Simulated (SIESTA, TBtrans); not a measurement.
# Green-function transport: 13 atomic layers of Si(001), Si-terminated, between Fe(100) leads (relaxed at zero bias, lead layers held)

A study of how the conductance of 13 atomic layers of Si(001), Si-terminated, between Fe(100) leads (relaxed at zero bias, lead layers held) changes with the level of theory. The current runs along the third cell vector; the first and last atoms are layers of the leads.

Program: SIESTA 5.4.2 and TBtrans 5.4.2. Level of theory: PBE, numerical atomic orbitals (DZP), PseudoDojo norm-conserving files converted to PSML; other levels are named step by step, in the first sound run; inputs show where later runs differ. Results are calculated unless marked as measured.

### 1. The starting structure

The cell holds 47 atoms: 34 Fe and 13 Si. Cell: a = 4.002 Å, b = 4.002 Å, c = 41.567 Å, α = 90.0°, β = 90.0°, γ = 90.0°. Regions: left electrode layer, 12 atoms (12 Fe); scattering region, 23 atoms (10 Fe and 13 Si); right electrode layer, 12 atoms (12 Fe). The structure's axis is c.

### 2. Relaxing the channel

The cell was put together by a script, and a conductance hangs on how the channel binds, so the channel relaxes first, in a cell of fixed length. The input lists the atoms that are held; the electrode layers are among them, since they must match the electrode run.

Input file RELAX.fdf:

```
SystemLabel RELAX
NumberOfAtoms 47
NumberOfSpecies 2
%block ChemicalSpeciesLabel
  1 26 Fe
  2 14 Si
%endblock ChemicalSpeciesLabel
LatticeConstant 1.0 Ang
%block LatticeVectors
  4.002224 0.000000 0.000000
  0.000000 4.002224 0.000000
  0.000000 0.000000 41.567281
%endblock LatticeVectors
AtomicCoordinatesFormat Ang
%block AtomicCoordinatesAndAtomicSpecies
  0.000000 0.000000 0.707500 1
  2.001112 2.001112 0.707500 1
  2.001112 0.000000 2.122500 1
  0.000000 2.001112 2.122500 1
  0.000000 0.000000 3.537500 1
  2.001112 2.001112 3.537500 1
  2.001112 0.000000 4.952500 1
  0.000000 2.001112 4.952500 1
  0.000000 0.000000 6.367500 1
  2.001112 2.001112 6.367500 1
  2.001112 0.000000 7.782500 1
  0.000000 2.001112 7.782500 1
  0.000000 0.000000 9.197500 1
  2.001112 2.001112 9.197500 1
  2.001112 0.000000 10.612500 1
  0.000000 2.001112 10.612500 1
  0.000000 0.000000 12.127640 2
  2.001112 0.000000 13.452390 2
  2.001112 2.001112 14.777140 2
  0.000000 2.001112 16.101890 2
  0.000000 0.000000 17.426640 2
  2.001112 0.000000 18.751390 2
  2.001112 2.001112 20.076140 2
  0.000000 2.001112 21.400890 2
  0.000000 0.000000 22.725640 2
  2.001112 0.000000 24.050390 2
  2.001112 2.001112 25.375140 2
  0.000000 2.001112 26.699890 2
  0.000000 0.000000 28.024640 2
  2.001112 0.000000 29.539781 1
  0.000000 2.001112 29.539781 1
  0.000000 0.000000 30.954781 1
  2.001112 2.001112 30.954781 1
  2.001112 0.000000 32.369781 1
  0.000000 2.001112 32.369781 1
  0.000000 0.000000 33.784781 1
  2.001112 2.001112 33.784781 1
  2.001112 0.000000 35.199781 1
  0.000000 2.001112 35.199781 1
  0.000000 0.000000 36.614781 1
  2.001112 2.001112 36.614781 1
  2.001112 0.000000 38.029781 1
  0.000000 2.001112 38.029781 1
  0.000000 0.000000 39.444781 1
  2.001112 2.001112 39.444781 1
  2.001112 0.000000 40.859781 1
  0.000000 2.001112 40.859781 1
%endblock AtomicCoordinatesAndAtomicSpecies
%block DM.InitSpin
  1 2.50
  2 2.50
  3 2.50
  4 2.50
  5 2.50
  6 2.50
  7 2.50
  8 2.50
  9 2.50
  10 2.50
  11 2.50
  12 2.50
  13 2.50
  14 2.50
  15 2.50
  16 2.50
  30 2.50
  31 2.50
  32 2.50
  33 2.50
  34 2.50
  35 2.50
  36 2.50
  37 2.50
  38 2.50
  39 2.50
  40 2.50
  41 2.50
  42 2.50
  43 2.50
  44 2.50
  45 2.50
  46 2.50
  47 2.50
%endblock DM.InitSpin
XC.Functional GGA
XC.Authors PBE
PAO.BasisSize DZP
PAO.EnergyShift 0.01 Ry
PAO.SplitNorm 0.15
Mesh.Cutoff 200 Ry
ElectronicTemperature 1200 K
Spin polarized
MaxSCFIterations 70
SCF.MustConverge true
SCF.DM.Tolerance 0.001
SCF.H.Tolerance 0.01 eV
SCF.Mixer.Method Pulay
SCF.Mixer.Weight 0.06
SCF.Mixer.History 8
WriteMullikenPop 1
%block kgrid.MonkhorstPack
  3 0 0 0.0
  0 3 0 0.0
  0 0 1 0.0
%endblock kgrid.MonkhorstPack
MD.TypeOfRun Broyden
MD.Steps 14
MD.MaxForceTol 0.1 eV/Ang
MD.MaxDispl 0.15 Ang
Geometry.Must.Converge false
WriteForces true
WriteMDXmol true
%block Geometry.Constraints
  atom [1 -- 12]
  atom [36 -- 47]
%endblock Geometry.Constraints
```

The run is started by

```sh
OMP_NUM_THREADS=1 mpirun -n 8 siesta RELAX.fdf > relax.out
```

Output:

```text
[set-up: chosen lines alone; mixer, timer, moment and ruler lines and repeats of a warning are left out throughout]
                           *  WELCOME TO SIESTA  *
reinit: Reading from file RELAX.fdf
reinit: System Label: RELAX
Semicore shell(s) with  8 electrons included in the valence for Fe
%block PAO.Basis                 # Define Basis set
# WARNING: This information might be incomplete!
Fe                    5                    # Species label, number of l-shells
 n=3   0   1                         # n, l, Nzeta
   2.379
   1.000
 n=4   0   2                         # n, l, Nzeta
   6.575      4.796
   1.000      1.000
 n=3   1   1                         # n, l, Nzeta
   2.635
   1.000
 n=4   1   1                         # n, l, Nzeta
   6.575
   1.000
 n=3   2   2                         # n, l, Nzeta
   4.098      2.575
   1.000      1.000
Si                    2                    # Species label, number of l-shells
 n=3   0   2                         # n, l, Nzeta
   5.392      3.847
   1.000      1.000
 n=3   1   2 P   1                   # n, l, Nzeta, Polarization, NzetaPol
   6.844      4.952
   1.000      1.000
%endblock PAO.Basis
siesta: System type = bulk
initatomlists: Number of atoms, orbitals, and projectors:     47   815   846
redata: Spin configuration                          = collinear
redata: Mesh Cutoff                                 =   200.0000 Ry
redata: Max. number of SCF Iter                     =       70
Total number of electrons:   596.000000
siesta: k-grid: Number of k-points = 5
  [ 1 -- 12 ]
  [ 36 -- 47 ]
                        Begin Broyden opt. move =      0
Attempting to read DM from file... Failed...
InitMesh: MESH = 36 x 36 x 360 = 466560
InitMesh: Mesh cutoff (required, used) =   200.000   207.302 Ry
[...]
iscf     Eharris(eV)        E_KS(eV)     FreeEng(eV)     dDmax    Ef(eV) dHmax(eV)
   scf:    1  -111613.071833  -115527.728719  -115529.700420  0.711618 -2.471149290.719225
   scf:    2   434498.629073    56647.353139    56646.630626  1.695139 -8.266687**********
   scf:    3     5533.018814   -97643.069106   -97644.649871  1.770109 -3.801223833.155308
   scf:    4  -114056.705289  -116870.027361  -116871.660447  0.900530 -3.621743 89.475352
   scf:    5  -117129.064541  -117213.199274  -117214.478966  0.307118 -3.690640 94.682418
   scf:    6  -117168.969760  -117220.517261  -117221.786380  0.062392 -3.695073 90.710855
   scf:    7  -117218.154241  -117356.935137  -117358.202895  0.169598 -3.778793 39.544245
   scf:    8  -117354.875388  -117365.341486  -117366.611181  0.102949 -3.857541 39.079007
   scf:    9  -117413.898953  -117401.204216  -117402.468910  0.128614 -4.019100 18.188344
   scf:   10  -117413.794880  -117414.554340  -117415.822272  0.066030 -4.315842 10.089139
   scf:   11  -117416.358230  -117417.759512  -117419.049825  0.055121 -4.377757  5.874374
   scf:   12  -117408.110407  -117414.758413  -117416.018741  0.033357 -4.263401  6.741358
[... 134 or more further cycles, with the geometry moves between them ...]
   scf:    9  -117421.972530  -117419.624632  -117420.808796  0.017101 -4.510938  6.181570
   scf:   10  -117420.334777  -117420.344687  -117421.529776  0.008081 -4.509468  0.207926
   scf:   11  -117420.345258  -117420.345708  -117421.530625  0.001111 -4.509781  0.203889
   scf:   12  -117420.346496  -117420.346441  -117421.531421  0.000370 -4.509822  0.025166
   scf:   13  -117420.346438  -117420.346453  -117421.531449  0.000061 -4.509849  0.042232
   scf:   14  -117420.346327  -117420.346424  -117421.531466  0.000178 -4.509872  0.047432
   scf:   15  -117420.346376  -117420.346417  -117421.531512  0.000067 -4.509855  0.027686
   scf:   16  -117420.346426  -117420.346428  -117421.531522  0.000064 -4.509867  0.021726
   scf:   17  -117420.346338  -117420.346386  -117421.531538  0.000101 -4.509857  0.014100
   scf:   18  -117420.346275  -117420.346333  -117421.531550  0.000145 -4.509861  0.013965
   scf:   19  -117420.346258  -117420.346297  -117421.531558  0.000098 -4.509858  0.010646
   scf:   20  -117420.346309  -117420.346304  -117421.531558  0.000030 -4.509856  0.008958
SCF Convergence by DM+H criterion
max |DM_out - DM_in|         :     0.0000297576
max |H_out - H_in|      (eV) :     0.0089578085
SCF cycle converged after 20 iterations
[...]
siesta: E_KS(eV) =          -117420.3463
[...]
Max    0.090263    constrained
[...]
[... cut ...]
[...]
outcoor: Relaxed atomic coordinates (Ang):
[...]
siesta: Final energy (eV):
siesta:  Band Struct. =  -20238.243545
siesta:       Kinetic =   53849.809147
siesta:       Hartree =  797314.734588
siesta:         Edftu =       0.000000
siesta:       Eso     =       0.000000
siesta:    Ext. field =       0.000000
siesta:         Exch. =  -16042.365752
siesta:         Corr. =    -957.981205
siesta:     Bulk bias =       0.000000
siesta:   Exch.-corr. =  -17000.346957
siesta:  Ion-electron =-1651627.695166
siesta:       Ion-ion =  700043.152084
siesta:       Ekinion =       0.000000
siesta: D3 dispersion =       0.000000
siesta:         Total = -117420.346304
siesta:         Fermi =      -4.509856
[...]
WARNING: BASIS_ENTHALPY and BASIS_HARRIS_ENTHALPY files are deprecated. They will be removed in future releases.
[...]
Job completed
Job completed
```

Elapsed: 42 min, on 8 MPI ranks of AMD EPYC 7R43, shared host; peak memory 2 GiB.

Step by step:

```tsv
step	energy less that of the first step (eV)
1	0.0000
2	-0.0936
3	-0.3142
4	-0.3204
5	-0.3511
6	-0.3600
7	-0.3701
8	-0.3859
```

The atoms that moved most (Å):

```tsv
atom	dx	dy	dz	length
Si17	0.000	0.000	-0.171	0.171
Si29	0.000	0.000	0.171	0.171
Fe31	0.000	0.000	-0.118	0.118
Fe15	0.000	0.000	0.107	0.107
Si18	0.000	0.000	-0.096	0.096
Si28	0.000	0.000	0.096	0.096
Si27	0.000	0.000	0.075	0.075
Si19	0.000	0.000	-0.075	0.075
```

This step gave:

```yaml
free_energy: -117421.5316 eV
fermi_energy: -4.510 eV
orbitals: 815
largest_force_component_on_a_free_atom: 0.09026 eV/Å
geometry_steps: 9
```

Mulliken moment by element, in μB:

```tsv
element	atoms	mean	spread (r.m.s.)	least	largest
Fe	34	2.27	0.08	2.21	2.45
Si	13	-0.02	0.06	-0.17	0.04
```

The atoms farthest from the mean of their element:

```tsv
atom	x, y, z (Å)	Mulliken moment (μB)
Fe16	0.00, 2.00, 10.64	2.45
Fe13	0.00, 0.00, 9.24	2.44
Fe30	2.00, 0.00, 29.51	2.44
Fe32	0.00, 0.00, 30.90	2.43
Si29	0.00, 0.00, 28.20	-0.17
Si17	0.00, 0.00, 11.96	-0.17
Fe14	2.00, 2.00, 9.24	2.38
Fe33	2.00, 2.00, 30.91	2.36
```

The path lists 8 of the run's 9 geometries; the energy of the last one is missing from the table. From the first geometry to the last the energy changes by -0.391 eV.

### 3. The electrode

This step: PBE, numerical atomic orbitals (DZP), PseudoDojo norm-conserving files converted to PSML; periodic bulk run (SIESTA 5.4.2).

System of this step: principal layer of the lead. Symmetry: Im-3m, No. 229, cubic system. Conventional cell: a = 2.830 Å, b = 2.830 Å, c = 2.830 Å, α = 90.00°, β = 90.00°, γ = 90.00°. Fe has 8 Fe at 2.45 Å nearest.

First the electrode alone: a periodic run of one principal layer, saved for the self-energies. Its Fermi level is the reference for all that follows.

Input file ELEC.fdf:

```
SystemLabel ELEC
NumberOfAtoms 12
NumberOfSpecies 2
%block ChemicalSpeciesLabel
  1 26 Fe
  2 14 Si
%endblock ChemicalSpeciesLabel
LatticeConstant 1.0 Ang
%block LatticeVectors
  4.002224 0.000000 0.000000
  0.000000 4.002224 0.000000
  0.000000 0.000000 8.490000
%endblock LatticeVectors
AtomicCoordinatesFormat Ang
%block AtomicCoordinatesAndAtomicSpecies
  0.000000 0.000000 0.707500 1
  2.001112 2.001112 0.707500 1
  2.001112 0.000000 2.122500 1
  0.000000 2.001112 2.122500 1
  0.000000 0.000000 3.537500 1
  2.001112 2.001112 3.537500 1
  2.001112 0.000000 4.952500 1
  0.000000 2.001112 4.952500 1
  0.000000 0.000000 6.367500 1
  2.001112 2.001112 6.367500 1
  2.001112 0.000000 7.782500 1
  0.000000 2.001112 7.782500 1
%endblock AtomicCoordinatesAndAtomicSpecies
%block DM.InitSpin
  1 2.50
  2 2.50
  3 2.50
  4 2.50
  5 2.50
  6 2.50
  7 2.50
  8 2.50
  9 2.50
  10 2.50
  11 2.50
  12 2.50
%endblock DM.InitSpin
XC.Functional GGA
XC.Authors PBE
PAO.BasisSize DZP
PAO.EnergyShift 0.01 Ry
PAO.SplitNorm 0.15
Mesh.Cutoff 300 Ry
ElectronicTemperature 300 K
Spin polarized
MaxSCFIterations 200
SCF.MustConverge true
SCF.DM.Tolerance 0.0001
SCF.H.Tolerance 0.001 eV
SCF.Mixer.Method Pulay
SCF.Mixer.Weight 0.05
SCF.Mixer.History 10
WriteMullikenPop 1
%block kgrid.MonkhorstPack
  6 0 0 0.0
  0 6 0 0.0
  0 0 12 0.0
%endblock kgrid.MonkhorstPack
Diag.ParallelOverK true
TS.HS.Save true
TS.DE.Save true
```

The run is started by

```sh
OMP_NUM_THREADS=1 mpirun -n 8 siesta ELEC.fdf > periodic.lead.out
```

Output:

```text
[set-up: chosen lines alone; mixer, timer, moment and ruler lines and repeats of a warning are left out throughout]
                           *  WELCOME TO SIESTA  *
reinit: Reading from file ELEC.fdf
reinit: System Label: ELEC
Semicore shell(s) with  8 electrons included in the valence for Fe
%block PAO.Basis                 # Define Basis set
# WARNING: This information might be incomplete!
Fe                    5                    # Species label, number of l-shells
 n=3   0   1                         # n, l, Nzeta
   2.379
   1.000
 n=4   0   2                         # n, l, Nzeta
   6.575      4.796
   1.000      1.000
 n=3   1   1                         # n, l, Nzeta
   2.635
   1.000
 n=4   1   1                         # n, l, Nzeta
   6.575
   1.000
 n=3   2   2                         # n, l, Nzeta
   4.098      2.575
   1.000      1.000
Si                    2                    # Species label, number of l-shells
 n=3   0   2                         # n, l, Nzeta
   5.392      3.847
   1.000      1.000
 n=3   1   2 P   1                   # n, l, Nzeta, Polarization, NzetaPol
   6.844      4.952
   1.000      1.000
%endblock PAO.Basis
siesta: System type = bulk
initatomlists: Number of atoms, orbitals, and projectors:     12   228   216
redata: Spin configuration                          = collinear
redata: Mesh Cutoff                                 =   300.0000 Ry
redata: Max. number of SCF Iter                     =      200
Total number of electrons:   192.000000
siesta: k-grid: Number of k-points = 240
Attempting to read DM from file... Failed...
InitMesh: MESH = 48 x 48 x 90 = 207360
InitMesh: Mesh cutoff (required, used) =   300.000   310.579 Ry
[...]
iscf     Eharris(eV)        E_KS(eV)     FreeEng(eV)     dDmax    Ef(eV) dHmax(eV)
   scf:    1   -40762.544080   -40880.024377   -40880.044631  0.476483 -2.216763 11.382260
   scf:    2   -40898.019531   -40889.247232   -40889.270208  0.043754 -2.578233  9.795123
   scf:    3   -40921.510044   -40915.604596   -40915.634111  0.238028 -4.828814  0.719027
   scf:    4   -40915.301883   -40915.642905   -40915.673282  0.023553 -4.565821  0.839085
   scf:    5   -40916.151917   -40915.890375   -40915.919461  0.038022 -4.657958  0.258411
   scf:    6   -40915.930460   -40915.914715   -40915.943966  0.004598 -4.704179  0.086423
   scf:    7   -40915.912723   -40915.917021   -40915.946483  0.008987 -4.748558  0.094953
   scf:    8   -40915.920448   -40915.919674   -40915.948928  0.001899 -4.727438  0.006104
   scf:    9   -40915.919744   -40915.919715   -40915.948949  0.000348 -4.728325  0.003049
   scf:   10   -40915.919711   -40915.919713   -40915.948948  0.000030 -4.728475  0.003539
   scf:   11   -40915.919716   -40915.919715   -40915.948948  0.000013 -4.728468  0.003493
   scf:   12   -40915.919752   -40915.919735   -40915.948951  0.000126 -4.727093  0.000810
mix: Pulay -- inversion failed, > SVD [rank/size] 7 / 9
   scf:   13   -40915.919733   -40915.919734   -40915.948951  0.000009 -4.727110  0.000733
SCF Convergence by DM+H criterion
max |DM_out - DM_in|         :     0.0000090435
max |H_out - H_in|      (eV) :     0.0007327130
SCF cycle converged after 13 iterations
[...]
siesta: E_KS(eV) =           -40915.9197
[...]
Max    0.000000    constrained
[...]
siesta: Final energy (eV):
siesta:  Band Struct. =   -6998.887459
siesta:       Kinetic =   18810.430179
siesta:       Hartree =    9997.167212
siesta:         Edftu =       0.000000
siesta:       Eso     =       0.000000
siesta:    Ext. field =       0.000000
siesta:         Exch. =   -5493.551746
siesta:         Corr. =    -315.207046
siesta:     Bulk bias =       0.000000
siesta:   Exch.-corr. =   -5808.758792
siesta:  Ion-electron =  -39971.668682
siesta:       Ion-ion =  -23943.089651
siesta:       Ekinion =       0.000000
siesta: D3 dispersion =       0.000000
siesta:         Total =  -40915.919734
siesta:         Fermi =      -4.727110
[...]
WARNING: BASIS_ENTHALPY and BASIS_HARRIS_ENTHALPY files are deprecated. They will be removed in future releases.
[...]
Mulliken Atomic Populations:
Atom #   charge [q] valence [e]      Sz [e]  Species
     1    -0.000000   16.000000    2.223468  Fe
     2     0.000000   16.000000    2.223468  Fe
     3    -0.000000   16.000000    2.223468  Fe
     4     0.000000   16.000000    2.223468  Fe
     5    -0.000000   16.000000    2.223468  Fe
     6     0.000000   16.000000    2.223468  Fe
     7    -0.000000   16.000000    2.223468  Fe
     8     0.000000   16.000000    2.223468  Fe
     9    -0.000000   16.000000    2.223468  Fe
    10     0.000000   16.000000    2.223468  Fe
    11    -0.000000   16.000000    2.223468  Fe
    12     0.000000   16.000000    2.223468  Fe
-------------------------------------------
 Total    -0.000000               26.681613
[...]
Job completed
Job completed
```

The job ended after 74 s (8 MPI ranks; peak memory 1.7 GiB).

This step gave:

```
free energy                                    : -40915.9490 eV
Fermi energy                                   : -4.727 eV
orbitals                                       : 228
largest coupling past the next principal layer : 0 eV
```

Mulliken moment by atom:

```tsv
atom	Mulliken moment (μB)
Fe1	2.22
Fe2	2.22
Fe3	2.22
Fe4	2.22
Fe5	2.22
Fe6	2.22
Fe7	2.22
Fe8	2.22
Fe9	2.22
Fe10	2.22
Fe11	2.22
Fe12	2.22
```

SIESTA lists orbital radii in bohr. The longest on the lead's atoms, 6.58 bohr, is 3.48 Å, so two such orbitals overlap up to 6.96 Å; the nearest atoms of layers two apart are 10.11 Å apart. The projectors of the pseudopotentials let the Hamiltonian reach a little farther than the overlap.

The open system couples each principal layer to its neighbours alone. The stored Hamiltonian has no element past the next layer.

(Part 1 of 3 ends here.)

[Logs are printed without paths, hosts, clocks, repeated set-up lines and the standing remarks that a program may print on its own settings, such as how far it seeks lower states.]

[Hosts, paths, dates, database ids (printed as entryN), source tags and the programs' standing remarks are cut or masked in the printed files.]

[The hand estimate by Mott's formula is printed only where it lies within 25 % of the full integral.]
